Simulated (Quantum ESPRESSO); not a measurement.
# Work-function anisotropy of W, part 2 of 6

Aim: the work function of the low-index faces of W, their order, and how far the functional matters.

Quantum ESPRESSO 7.5; plane-wave DFT, PBE, PseudoDojo norm-conserving pseudopotentials.

So far. Step 2 (Relaxing the ions of (110), PBE): The relaxation lowers the energy by 4 meV an atom. On the free atoms the largest force ends at 0.013 eV/Å.

## 3. Ground state of (110), PBE

Both faces of the slab are alike, so a plain periodic cell serves and symmetry is kept.

Level of this step: plane-wave DFT, PBE, PseudoDojo norm-conserving pseudopotentials (Quantum ESPRESSO 7.5).

File 110.pbe.in:

```
&control
  prefix = '110.pbe'
  outdir = './out'
  pseudo_dir = './pseudo'
  calculation = 'scf'
  tprnfor = .true.
/
&system
  ibrav = 0
  nat = 7
  ntyp = 1
  ecutwfc = 62
  ecutrho = 248
  occupations = 'smearing'
  smearing = 'mv'
  degauss = 0.02
/
&electrons
  conv_thr = 1e-07
  mixing_beta = 0.4
  electron_maxstep = 120
  mixing_mode = 'local-TF'
/
ATOMIC_SPECIES
  W   183.8400  W.dojo-sr-pbe-0.4.1-standard.upf
CELL_PARAMETERS angstrom
  2.23445742854949 -1.58000000000000 0.00000000000000
  2.23445742854949 1.58000000000000 0.00000000000000
  0.00000000000000 0.00000000000000 29.40674457129694
ATOMIC_POSITIONS crystal
  W   0.000000000000 0.000000000000 0.272268317400
  W   0.500000000000 0.500000000000 0.346822541400
  W   0.000000000000 0.000000000000 0.424015478000
  W   0.500000000000 0.500000000000 0.500000000000
  W   0.000000000000 0.000000000000 0.575984522000
  W   0.500000000000 0.500000000000 0.653177458600
  W   0.000000000000 0.000000000000 0.727731682600
K_POINTS automatic
  12 12 1 0 0 0
```

Started as:

```console
> OMP_NUM_THREADS=1 mpirun -n 4 pw.x -nk 4 -in 110.pbe.in > 110.pbe.out
```

Log:

```text
[banner, memory and clock lines left out]
Program PWSCF v.7.5 starts
[citation notice left out]

[...]
Message from routine setup:
[...]
bravais-lattice index     =            0
     lattice parameter (alat)  =       5.1715  a.u.
     unit-cell volume          =    1401.2084 (a.u.)^3
     number of atoms/cell      =            7
     number of atomic types    =            1
     number of electrons       =        98.00
     number of Kohn-Sham states=           59
     kinetic-energy cutoff     =      62.0000  Ry
     charge density cutoff     =     248.0000  Ry
     scf convergence threshold =      1.0E-07
     mixing beta               =       0.4000
     number of iterations used =            8  local-TF  mixing
     Exchange-correlation= PBE
                           (   1   4   3   4   0   0   0)

[...]
PseudoPot. # 1 for W  read from file:
     ./pseudo/W.dojo-sr-pbe-0.4.1-standard.upf
     Pseudo is Norm-conserving + core correction, Zval = 14.0
     Generated using ONCVPSP code by D. R. Hamann
     Using radial grid of 1396 points,  8 beta functions with:
                l(1) =   0
                l(2) =   0
                l(3) =   1
                l(4) =   1
                l(5) =   2
                l(6) =   2
                l(7) =   3
                l(8) =   3

     atomic species   valence    mass     pseudopotential
     W                14.00   183.84000     W ( 1.00)

      8 Sym. Ops., with inversion, found

[...]
number of k points=    43  Marzari-Vanderbilt smearing, width (Ry)=  0.0200
[...]
Dense  grid:    92145 G-vectors     FFT dimensions: (  25,  25, 288)

     Initial potential from superposition of free atoms

     starting charge      97.9964, renormalised to      98.0000

     negative rho (up, down):  7.728E-05 0.000E+00
     Starting wfcs are   70 randomized atomic wfcs

     per-process dynamical memory:   208.7 Mb

     Self-consistent Calculation

     iteration #  1     ecut=    62.00 Ry     beta= 0.40
     Davidson diagonalization with overlap
     ethr =  1.00E-02,  avg # of iterations =  2.9

     total energy              =   -1061.77033985 Ry
     estimated scf accuracy    <       1.82013504 Ry

     iteration #  2     ecut=    62.00 Ry     beta= 0.40
[...]
total energy              =   -1061.68293048 Ry
     estimated scf accuracy    <       0.84595477 Ry

     iteration #  3     ecut=    62.00 Ry     beta= 0.40
[...]
total energy              =   -1061.72590329 Ry
     estimated scf accuracy    <       0.03473878 Ry

     iteration #  4     ecut=    62.00 Ry     beta= 0.40
[...]
total energy              =   -1061.72978943 Ry
     estimated scf accuracy    <       0.02143113 Ry

     iteration #  5     ecut=    62.00 Ry     beta= 0.40
[...]
total energy              =   -1061.73207176 Ry
     estimated scf accuracy    <       0.01228909 Ry

     iteration #  6     ecut=    62.00 Ry     beta= 0.40
[...]
total energy              =   -1061.72953879 Ry
     estimated scf accuracy    <       0.00730369 Ry

[...]
iteration # 12     ecut=    62.00 Ry     beta= 0.40
[...]
negative rho (up, down):  3.093E-04 0.000E+00

[...]
total energy              =   -1061.72969386 Ry
     estimated scf accuracy    <       0.00003044 Ry

     iteration # 13     ecut=    62.00 Ry     beta= 0.40
[...]
negative rho (up, down):  7.087E-06 0.000E+00

[...]
total energy              =   -1061.72969643 Ry
     estimated scf accuracy    <       0.00000276 Ry

     iteration # 14     ecut=    62.00 Ry     beta= 0.40
[...]
negative rho (up, down):  7.719E-08 0.000E+00

[...]
total energy              =   -1061.72969846 Ry
     estimated scf accuracy    <       0.00000095 Ry

     iteration # 15     ecut=    62.00 Ry     beta= 0.40
[...]
End of self-consistent calculation

          k = 0.0000 0.0000 0.0000 ( 11699 PWs)   bands (ev):

   -64.3116 -64.3035 -64.2739 -64.2239 -64.1885 -64.1530 -64.1524 -29.1163
   -28.9995 -28.8154 -28.5326 -28.2697 -28.2614 -28.2281 -28.1536 -28.0638
   -28.0287 -27.9240 -27.9210 -27.9167 -27.9167 -27.8674 -27.8599 -27.8591
   -27.8446 -27.8385 -27.7080 -27.7080   0.4349   1.0171   1.8890   2.8633
     3.5042   3.6750   3.7129   6.3836   6.6013   6.9495   7.4683   7.9902
     8.0705   8.1641   8.3369   8.4196   8.5473   8.6066   8.6491   8.8755
     9.0421   9.4358   9.9895  10.3066  10.4740  11.4880  11.5829  11.6468
    11.7269  11.9024  12.0055

          k = 0.0510 0.0722 0.0000 ( 11683 PWs)   bands (ev):

   -64.3052 -64.2977 -64.2686 -64.2198 -64.1855 -64.1493 -64.1489 -29.0914
   -28.9832 -28.8136 -28.5558 -28.3153 -28.2950 -28.2358 -28.1609 -28.1071
   -28.0236 -27.9658 -27.9545 -27.9452 -27.9325 -27.9013 -27.8925 -27.8883
   -27.8671 -27.8587 -27.7391 -27.7391   0.6827   1.2534   2.1156   3.0923
     3.7503   3.9228   3.9648   6.4428   6.6480   6.9793   7.4849   7.8504
     7.9034   8.0002   8.2131   8.3193   8.4687   8.4834   8.7133   8.8383
     9.0807   9.5579   9.7624   9.9926  10.5822  11.2894  11.3668  11.5717
    11.6445  11.8639  11.9244

[...]
the Fermi energy is     9.8551 ev

!    total energy              =   -1061.72969865 Ry
     estimated scf accuracy    <       0.00000006 Ry
     smearing contrib. (-TS)   =       0.00061685 Ry
     internal energy E=F+TS    =   -1061.73031550 Ry

     The total energy is F=E-TS. E is the sum of the following terms:
     one-electron contribution =   -9919.49385889 Ry
     hartree contribution      =    4972.87355737 Ry
     xc contribution           =    -231.84666545 Ry
     ewald contribution        =    4116.73665147 Ry

     convergence has been achieved in  15 iterations

     Forces acting on atoms (cartesian axes, Ry/au):

     atom    1 type  1   force =     0.00000000    0.00000000   -0.00006700
     atom    2 type  1   force =     0.00000000    0.00000000    0.00015267
     atom    3 type  1   force =     0.00000000    0.00000000   -0.01130865
     atom    4 type  1   force =     0.00000000    0.00000000    0.00000000
     atom    5 type  1   force =     0.00000000    0.00000000    0.01130865
     atom    6 type  1   force =     0.00000000    0.00000000   -0.00015267
     atom    7 type  1   force =     0.00000000    0.00000000    0.00006700

     Total force =     0.015995     Total SCF correction =     0.001653
     SCF correction compared to forces is large: reduce conv_thr to get better values

[...]
```

Elapsed: 2.9 min, on 4 MPI ranks of Arm Neoverse V2, shared host; peak memory 1.1 GiB.

This step gave:

- free energy: -14445.5685 eV
- Fermi energy: 9.855 eV

## 4. Electrostatic potential of (110)

plot_num = 11 writes the bare and Hartree potential. It leaves out exchange and correlation, which fade slowly, so it flattens close to the surface.

File 110.pbe.pot.in:

```
&inputpp
  prefix = '110.pbe'
  outdir = './out'
  filplot = '110.pbe.pot.dat'
  plot_num = 11
/
```

Started as:

```console
> OMP_NUM_THREADS=1 mpirun -n 4 pp.x -in 110.pbe.pot.in > 110.pbe.pot.out
```

Log:

```text
[banner, memory and clock lines left out]
Program POST-PROC v.7.5 starts

          URL

     ./out/110.pbe.save/

     IMPORTANT: XC functional enforced from input :
     Exchange-correlation= PBE
                           (   1   4   3   4   0   0   0)
     Any further DFT definition will be discarded
     Please, verify this is what you really want

     Calling punch_plot, plot_num =  11
     Writing data to file  110.pbe.pot.dat
     Message from routine chdens:
     namelist plot not found or invalid, exiting
```

Elapsed: 0.73 s, on 4 MPI ranks; peak memory 0.09 GiB; 2.5 s of CPU time.

This step gave:

| Property | Result |
| --- | --- |
| work function of the upper face | 4.830 eV |
| slope of the potential above | 5.92e-4 eV/Å |
| upper vacuum line continued to the top atoms, over the Fermi level | 4.827 eV |
| work function of the lower face | 4.831 eV |
| slope of the potential below | -3.82e-4 eV/Å |
| lower vacuum line continued to the bottom atoms, over the Fermi level | 4.828 eV |

The potential energy, planar mean oscillates, so the rows of the table below give means over windows of 2.25 Å about each position, cut where the curve ends. Its maxima inside the range that stand out by 2 % of the span (Å: eV): 9.1: -3.19, 11.3: -2.55, 13.6: -2.83, 15.8: -2.83, 18.1: -2.55, 20.3: -3.19. Its minima: 8.0: -45.2, 10.2: -45.9, 12.5: -45.8, 14.7: -45.8, 16.9: -45.8, 19.2: -45.9, 21.4: -45.2.

Electrostatic potential energy of an electron; zero at the Fermi level. Table of potential energy, planar mean by z; means over each step:

z (Å), potential energy, planar mean (eV) and a bar from the least value:
```
     1.12        4.8 ##############################
     3.38        4.8 ##############################
     5.62        4.2 #############################
     7.88      -18.9 #
    10.12      -19.6 
    12.38      -19.5 
    14.62      -19.5 
    16.88      -19.5 
    19.12      -19.6 
    21.38      -19.1 #
    23.62        3.9 #############################
    25.88        4.8 ##############################
    28.12        4.8 ##############################
```

## 5. SCF with pw.x of (110), LDA

The same atoms under a second functional.

Level of this step: plane-wave DFT, LDA, PseudoDojo norm-conserving pseudopotentials (Quantum ESPRESSO 7.5).

110.lda.in is the input of step 3 with these lines changed:

```diff
@@ -1,3 +1,3 @@
 &control
-  prefix = '110.pbe'
+  prefix = '110.lda'
   outdir = './out'
@@ -24,3 +24,3 @@
 ATOMIC_SPECIES
-  W   183.8400  W.dojo-sr-pbe-0.4.1-standard.upf
+  W   183.8400  W.dojo-sr-lda-0.4.1-standard.upf
 CELL_PARAMETERS angstrom
```

Started as:

```console
> OMP_NUM_THREADS=1 mpirun -n 4 pw.x -nk 4 -in 110.lda.in > 110.lda.out
```

Log:

```text
[banner, memory and clock lines left out]
Program PWSCF v.7.5 starts
[...]
Message from routine setup:
[...]
number of electrons       =        98.00
     number of Kohn-Sham states=           59
     kinetic-energy cutoff     =      62.0000  Ry
     charge density cutoff     =     248.0000  Ry
[...]
number of k points=    43  Marzari-Vanderbilt smearing, width (Ry)=  0.0200
[...]
Dense  grid:    92145 G-vectors     FFT dimensions: (  25,  25, 288)
[...]
negative rho (up, down):  7.533E-05 0.000E+00
     Starting wfcs are   70 randomized atomic wfcs
[...]
estimated scf accuracy    <       1.77821855 Ry
[...]
estimated scf accuracy    <       0.81031035 Ry
[...]
estimated scf accuracy    <       0.03489395 Ry
[...]
estimated scf accuracy    <       0.02814668 Ry
[...]
estimated scf accuracy    <       0.00851389 Ry
[...]
estimated scf accuracy    <       0.00582190 Ry
[...]
estimated scf accuracy    <       0.00380402 Ry
[...]
negative rho (up, down):  4.356E-03 0.000E+00
[...]
estimated scf accuracy    <       0.00588364 Ry
[...]
negative rho (up, down):  2.058E-03 0.000E+00
[...]
estimated scf accuracy    <       0.00152551 Ry
[...]
negative rho (up, down):  2.236E-03 0.000E+00
[...]
estimated scf accuracy    <       0.00021913 Ry
[...]
negative rho (up, down):  1.706E-04 0.000E+00
[...]
estimated scf accuracy    <       0.00026260 Ry
[...]
negative rho (up, down):  1.504E-04 0.000E+00
[...]
estimated scf accuracy    <       0.00000554 Ry
[...]
negative rho (up, down):  2.368E-04 0.000E+00
[...]
estimated scf accuracy    <       0.00000361 Ry
[...]
negative rho (up, down):  7.379E-08 0.000E+00
[...]
estimated scf accuracy    <       0.00000280 Ry
[...]
negative rho (up, down):  3.845E-07 0.000E+00
[...]
estimated scf accuracy    <       0.00000013 Ry
[...]
the Fermi energy is     9.5323 ev
!    total energy              =   -1062.69985324 Ry
     estimated scf accuracy    <          4.2E-09 Ry
     smearing contrib. (-TS)   =       0.00098514 Ry
     internal energy E=F+TS    =   -1062.70083837 Ry
[...]
one-electron contribution =   -9922.70552055 Ry
     hartree contribution      =    4973.52851975 Ry
     xc contribution           =    -230.26048904 Ry
     ewald contribution        =    4116.73665147 Ry
     convergence has been achieved in  16 iterations
[...]
Total force =     0.043265     Total SCF correction =     0.000298
[...]
```

It took 3.1 min on 4 MPI ranks; peak memory 1.1 GiB; 13 min of CPU time.

Read from the output:

```
free energy  : -14458.7681 eV
Fermi energy : 9.532 eV
```

## 6. Electrostatic potential of (110)

File 110.lda.pot.in:

```
&inputpp
  prefix = '110.lda'
  outdir = './out'
  filplot = '110.lda.pot.dat'
  plot_num = 11
/
```

Started as:

```console
> OMP_NUM_THREADS=1 mpirun -n 4 pp.x -in 110.lda.pot.in > 110.lda.pot.out
```

Elapsed: 0.7 s, on 4 MPI ranks; peak memory 0.1 GiB; 2.5 s of CPU time.

Read from the output:

```
work function of the upper face                                       : 5.099 eV
slope of the potential above                                          : 4.87e-4 eV/Å
upper vacuum line continued to the top atoms, over the Fermi level    : 5.096 eV
work function of the lower face                                       : 5.099 eV
slope of the potential below                                          : -3.13e-4 eV/Å
lower vacuum line continued to the bottom atoms, over the Fermi level : 5.097 eV
```

On (110) the work function under LDA lies +0.27 eV from PBE's.

(Part 2 of 6 ends here.)

[Logs are printed without paths, hosts, clocks, repeated set-up lines and the standing remarks that a program may print on its own settings, such as how far it seeks lower states.]

[Hosts, paths, dates, database ids (printed as entryN), source tags and the programs' standing remarks are cut or masked in the printed files.]

[Maps of the electrostatic potential energy from the unnamed code leave out the sawtooth potential of an applied field or a dipole correction, so their vacuum need not be flat; planar profiles and work functions include it.]
